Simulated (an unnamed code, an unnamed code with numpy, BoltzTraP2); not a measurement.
# Band extrema and thermoelectric coefficients of LiCuBr2 (invented, alpha-NaFeO2 type), part 3 of 3

Aim: where do the bands of LiCuBr2 (invented, alpha-NaFeO2 type) have their extrema, how heavy are electrons and holes, and what Seebeck coefficient follows?

unnamed code; DFT PBEsol, scalar-relativistic, plane waves, PAW.

So far. Step 7 (Effective masses): The refined gap is 1.680 eV, 17 meV under the value on the ground-state mesh, which misses an extremum. Step 8 (Boltzmann transport at constant relaxation time): The thermal density-of-states mass of electrons, 0.27 mₑ, agrees with 0.26 mₑ from the curvature and the valley count.

### 9. The same bands in BoltzTraP2

A public code on the same bands checks the own sums.

This step: DFT PBEsol, scalar-relativistic, plane waves, PAW; rigid bands, constant relaxation time (BoltzTraP2 26.3.1).

On the command line:

```
> btp2 -vv -n 2 interpolate -m 5 -e -0.1 -E 0.1 boltztrap.boltztrap
> btp2 -vv -n 2 integrate interpolation.bt2 300:801:250
```

Numbers of over 12 decimals in the logs are rounded to 6 here.

Output:

```text
[... loader messages cut ...]
INFO    │ successfully loaded a VASP calculation
INFO    │ Fermi energy: 0.283591
INFO    │ Number of independent second-order linear response tensors: 2
INFO    │ Nvalence (before BANDANA) = 36.0
INFO    │ BANDANA output
INFO    │ 13 0.204860 0.214771 True
INFO    │ 14 0.209962 0.218956 True
INFO    │ 15 0.214255 0.222583 True
INFO    │ 16 0.231484 0.250200 True
INFO    │ 17 0.238865 0.252725 True
INFO    │ 18 0.314454 0.395408 True
INFO    │ 19 0.369055 0.459208 True
INFO    │ Nvalence (after BANDANA chops off low and high lying bands) = 10.0
INFO    │ there are 580 irreducible k points in the input
INFO    │ 2900 irreducible k points have been requested
INFO    │ 12 unique rotations
INFO    │ 34800 total k points in the sphere
INFO    │ 3058 irreducible k points have been generated
INFO    │ the interpolation took 1.8 s
INFO    │ about to save the results to <dir>
INFO    │ saving the results took 0.19 s
INFO    │ successfully loaded a BT2 calculation
INFO    │ Fermi energy: 0.283591
INFO    │ sucessfully loaded interpolation.bt2
INFO    │ rebuilding the bands took 1.35 s
INFO    │ computing the DOS took 0.795 s
INFO    │ smoothing the DOS took 0.000829 s
INFO    │ Temperatures: [300. 550. 800.]
INFO    │ Fermi level from DFT: 0.283591
INFO    │ Refined Fermi level: 0.283397
INFO    │ Intrinsic chemical potential for each T: [0.28339747 0.28339747 0.28339747]
INFO    │ Chemical potentials: [0.22835416 0.22882868 0.22930319 0.2297777  0.23025221 0.23072672
INFO    │  ...
INFO    │ computing the FD moments took 0.213 s
INFO    │ trace output file: interpolation.trace
INFO    │ conductivity/seebeck output file: interpolation.condtens
INFO    │ Hall coefficient output file: interpolation.halltens
INFO    │ JSON output file: interpolation.btj
```

Elapsed: 9.4 s, on 2 threads of Arm Neoverse N1, shared host; peak memory 0.74 GiB; 11 s of CPU time.

Resolved: 1.6 or more steps of the interpolation mesh to the thermal or Fermi wavevector, and some 400 points in the thermal shell; interpolated between the rows of .condtens and .halltens to the stated doping; y agrees with x. Transport, by row:

```csv
T (K),"doping (cm^-3, + holes)",mu - E_VBM (eV),S x (uV/K),S z (uV/K),sigma/tau x (1/(Ω m s)),sigma/tau z (1/(Ω m s)),kappa_e/tau x (W/(m K s)),kappa_e/tau z (W/(m K s)),"R_H xyz, B along z (cm³/C)",resolved by the mesh
300,-1.00e21,2.321,-30.9,-33.2,5.82e19,5.39e19,4.25e14,3.88e14,-0.00643,yes
300,-3.00e20,2.15,-41.1,-41,2.34e19,2.19e19,1.74e14,1.75e14,-0.0205,yes
300,-1.00e20,1.952,-37.1,-35.3,8.79e18,9.16e18,6.76e13,6.49e13,-0.0645,no
300,-3.00e19,1.802,-77.8,-82.6,2.95e18,2.83e18,1.92e13,1.93e13,-0.208,no
300,-1.00e19,1.731,-140.7,-141.6,1.04e18,9.98e17,6.10e12,6.03e12,-0.607,no
300,-1.00e18,1.65,-326.5,-323.2,1.06e17,1.04e17,5.60e11,5.59e11,-6.08,no
300,1.00e18,0.1543,766.8,747,1.52e16,2.29e16,9.52e10,1.23e11,5.56,yes
300,1.00e19,0.0946,568.8,548.9,1.52e17,2.28e17,9.54e11,1.23e12,0.556,yes
300,3.00e19,0.0658,474.8,454.9,4.55e17,6.83e17,2.86e12,3.68e12,0.185,yes
300,1.00e20,0.0336,373.3,353.4,1.51e18,2.26e18,9.44e12,1.21e13,0.0554,yes
300,3.00e20,0.0022,284.6,264.4,4.50e18,6.61e18,2.78e13,3.53e13,0.0184,yes
300,1.00e21,-0.038,195.9,175,1.46e19,2.05e19,8.81e13,1.09e14,0.00543,yes
550,-1.00e21,2.312,-59.8,-56.8,5.77e19,5.32e19,7.59e14,6.93e14,-0.00642,yes
550,-3.00e20,2.127,-72.9,-69,2.23e19,2.14e19,3.38e14,3.24e14,-0.0213,yes
550,-1.00e20,1.942,-76,-73.7,8.86e18,8.92e18,1.21e14,1.18e14,-0.063,yes
550,-3.00e19,1.788,-133.1,-136.3,2.87e18,2.83e18,3.37e13,3.29e13,-0.21,no
550,-1.00e19,1.702,-210.6,-213.1,9.92e17,9.66e17,1.06e13,1.06e13,-0.621,yes
550,-1.00e18,1.577,-401.4,-402.6,1.01e17,9.84e16,1.02e12,1.02e12,-6.17,yes
550,1.00e18,0.3422,850.7,828.7,1.31e16,1.69e16,9.89e10,1.16e11,5.43,yes
550,1.00e19,0.233,652.3,630.3,1.31e17,1.69e17,9.89e11,1.16e12,0.543,yes
550,3.00e19,0.1808,557.8,535.8,3.94e17,5.06e17,2.96e12,3.46e12,0.181,yes
550,1.00e20,0.1232,454.4,432.5,1.31e18,1.68e18,9.84e12,1.15e13,0.0542,yes
550,3.00e20,0.0695,360.8,339.1,3.91e18,4.97e18,2.92e13,3.40e13,0.018,yes
550,1.00e21,0.007,260.2,239.1,1.28e19,1.59e19,9.37e13,1.08e14,0.00537,yes
800,-1.00e21,2.299,-83.4,-78.5,5.68e19,5.20e19,1.08e15,9.75e14,-0.00644,yes
800,-3.00e20,2.098,-103.8,-98.3,2.15e19,2.06e19,4.86e14,4.58e14,-0.0216,yes
800,-1.00e20,1.919,-118.9,-115.4,8.53e18,8.48e18,1.83e14,1.75e14,-0.0637,yes
800,-3.00e19,1.762,-182.1,-182.9,2.77e18,2.74e18,5.12e13,4.89e13,-0.211,yes
800,-1.00e19,1.66,-263.8,-265.3,9.50e17,9.34e17,1.64e13,1.58e13,-0.628,yes
800,-1.00e18,1.489,-456.4,-457.8,9.64e16,9.46e16,1.59e12,1.54e12,-6.26,yes
800,1.00e18,0.5477,882.3,864.2,1.11e16,1.31e16,8.09e10,9.02e10,5.64,yes
800,1.00e19,0.389,683.9,665.8,1.11e17,1.31e17,8.06e11,8.99e11,0.564,yes
800,3.00e19,0.3131,589.2,571.2,3.32e17,3.92e17,2.42e12,2.69e12,0.188,yes
800,1.00e20,0.2297,485.5,467.5,1.10e18,1.30e18,8.03e12,8.95e12,0.0563,yes
800,3.00e20,0.1527,391,373.2,3.30e18,3.87e18,2.39e13,2.66e13,0.0188,yes
800,1.00e21,0.0655,287.8,270.4,1.08e19,1.25e19,7.77e13,8.60e13,0.00562,yes
```

Where its mesh resolves the carriers it lies within 2 µV/K of the own sums, in the mean over directions.

### 10. Transport again, with the gap or the interpolation changed

Another number of star functions tests whether the interpolation has settled.

This step: DFT PBEsol, scalar-relativistic, plane waves, PAW (unnamed code with numpy post-processing).

Mean of the diagonal. Seebeck coefficient against n-type doping:

```csv
n-type doping (cm^-3),300 K (μV/K),600 K (μV/K),900 K (μV/K)
1.0e17,-521,-613,-675
1.0e18,-324,-415,-478
3.0e18,-234,-322,-385
1.0e19,-144,-224,-285
3.0e19,-80.7,-144,-202
1.0e20,-38.9,-83.1,-135
3.0e20,-41.3,-77.7,-114
1.0e21,-33.1,-63.5,-90.1
```

Mean of the diagonal. The Seebeck coefficient by p-type doping:

```csv
p-type doping (cm^-3),300 K (μV/K),600 K (μV/K),900 K (μV/K)
1.0e17,959,1051,1030
1.0e18,760,852,884
3.0e18,666,758,790
1.0e19,562,654,686
3.0e19,468,559,591
1.0e20,367,456,488
3.0e20,278,362,393
1.0e21,189,261,289
```

Settings: bands on 18×18×18 points, 7679 star functions (12 a point), sums on 120×120×120; no shift of the gap.

For p-type 1e18 cm⁻³ at 900 K the Seebeck coefficient goes from 884 to 884 µV/K.

### 11. Results

* gap: 1.680 eV, indirect
* valence-band maximum: F
* conduction-band minimum: Γ
* electron masses (mₑ): 0.262, 0.263, 0.263
* hole masses (mₑ): 0.548, 1.74, 4.32
* hole valleys: 3
* Seebeck coefficient at 300 K, n-type 1e19 cm⁻³ (x, y, z): -144, -144, -144 µV/K
* Seebeck coefficient at 300 K, p-type 1e19 cm⁻³ (x, y, z): 569, 569, 549 µV/K

In words: LiCuBr2 (invented, alpha-NaFeO2 type) has an indirect gap of 1.68 eV at this level, from F to Γ, with conductivity masses of 0.26 mₑ (from the curvature) for electrons and 1.1 mₑ for holes. The conduction valley is nearly isotropic. At 1e20 cm⁻³ and 300 K the power factor over τ is larger for holes, by a factor of 17; equal relaxation times are assumed, which favours heavy bands. BoltzTraP2 and the finer own interpolation differ by 0 µV/K in the median over 8 shared points, 1 at most. Between 1e17 and 1e18 cm⁻³ the Seebeck coefficient of holes falls by 198 µV/K, the (k/e) ln 10 = 198 µV/K a decade of a non-degenerate gas. Semilocal functionals usually give gaps that are too small, and light masses that are too light along with them. Spin–orbit coupling is left out, which can shift and split bands of the heavier elements. The structure was built on a prototype and is not known to exist; its stability against other structures was not tested.

[Launcher and loader lines and one remark on files are left out of these logs.]

[Logs are printed without paths, hosts, clocks, repeated set-up lines and the standing remarks that a program may print on its own settings, such as how far it seeks lower states.]

[Hosts, paths, dates, database ids (printed as entryN), source tags and the programs' standing remarks are cut or masked in the printed files.]
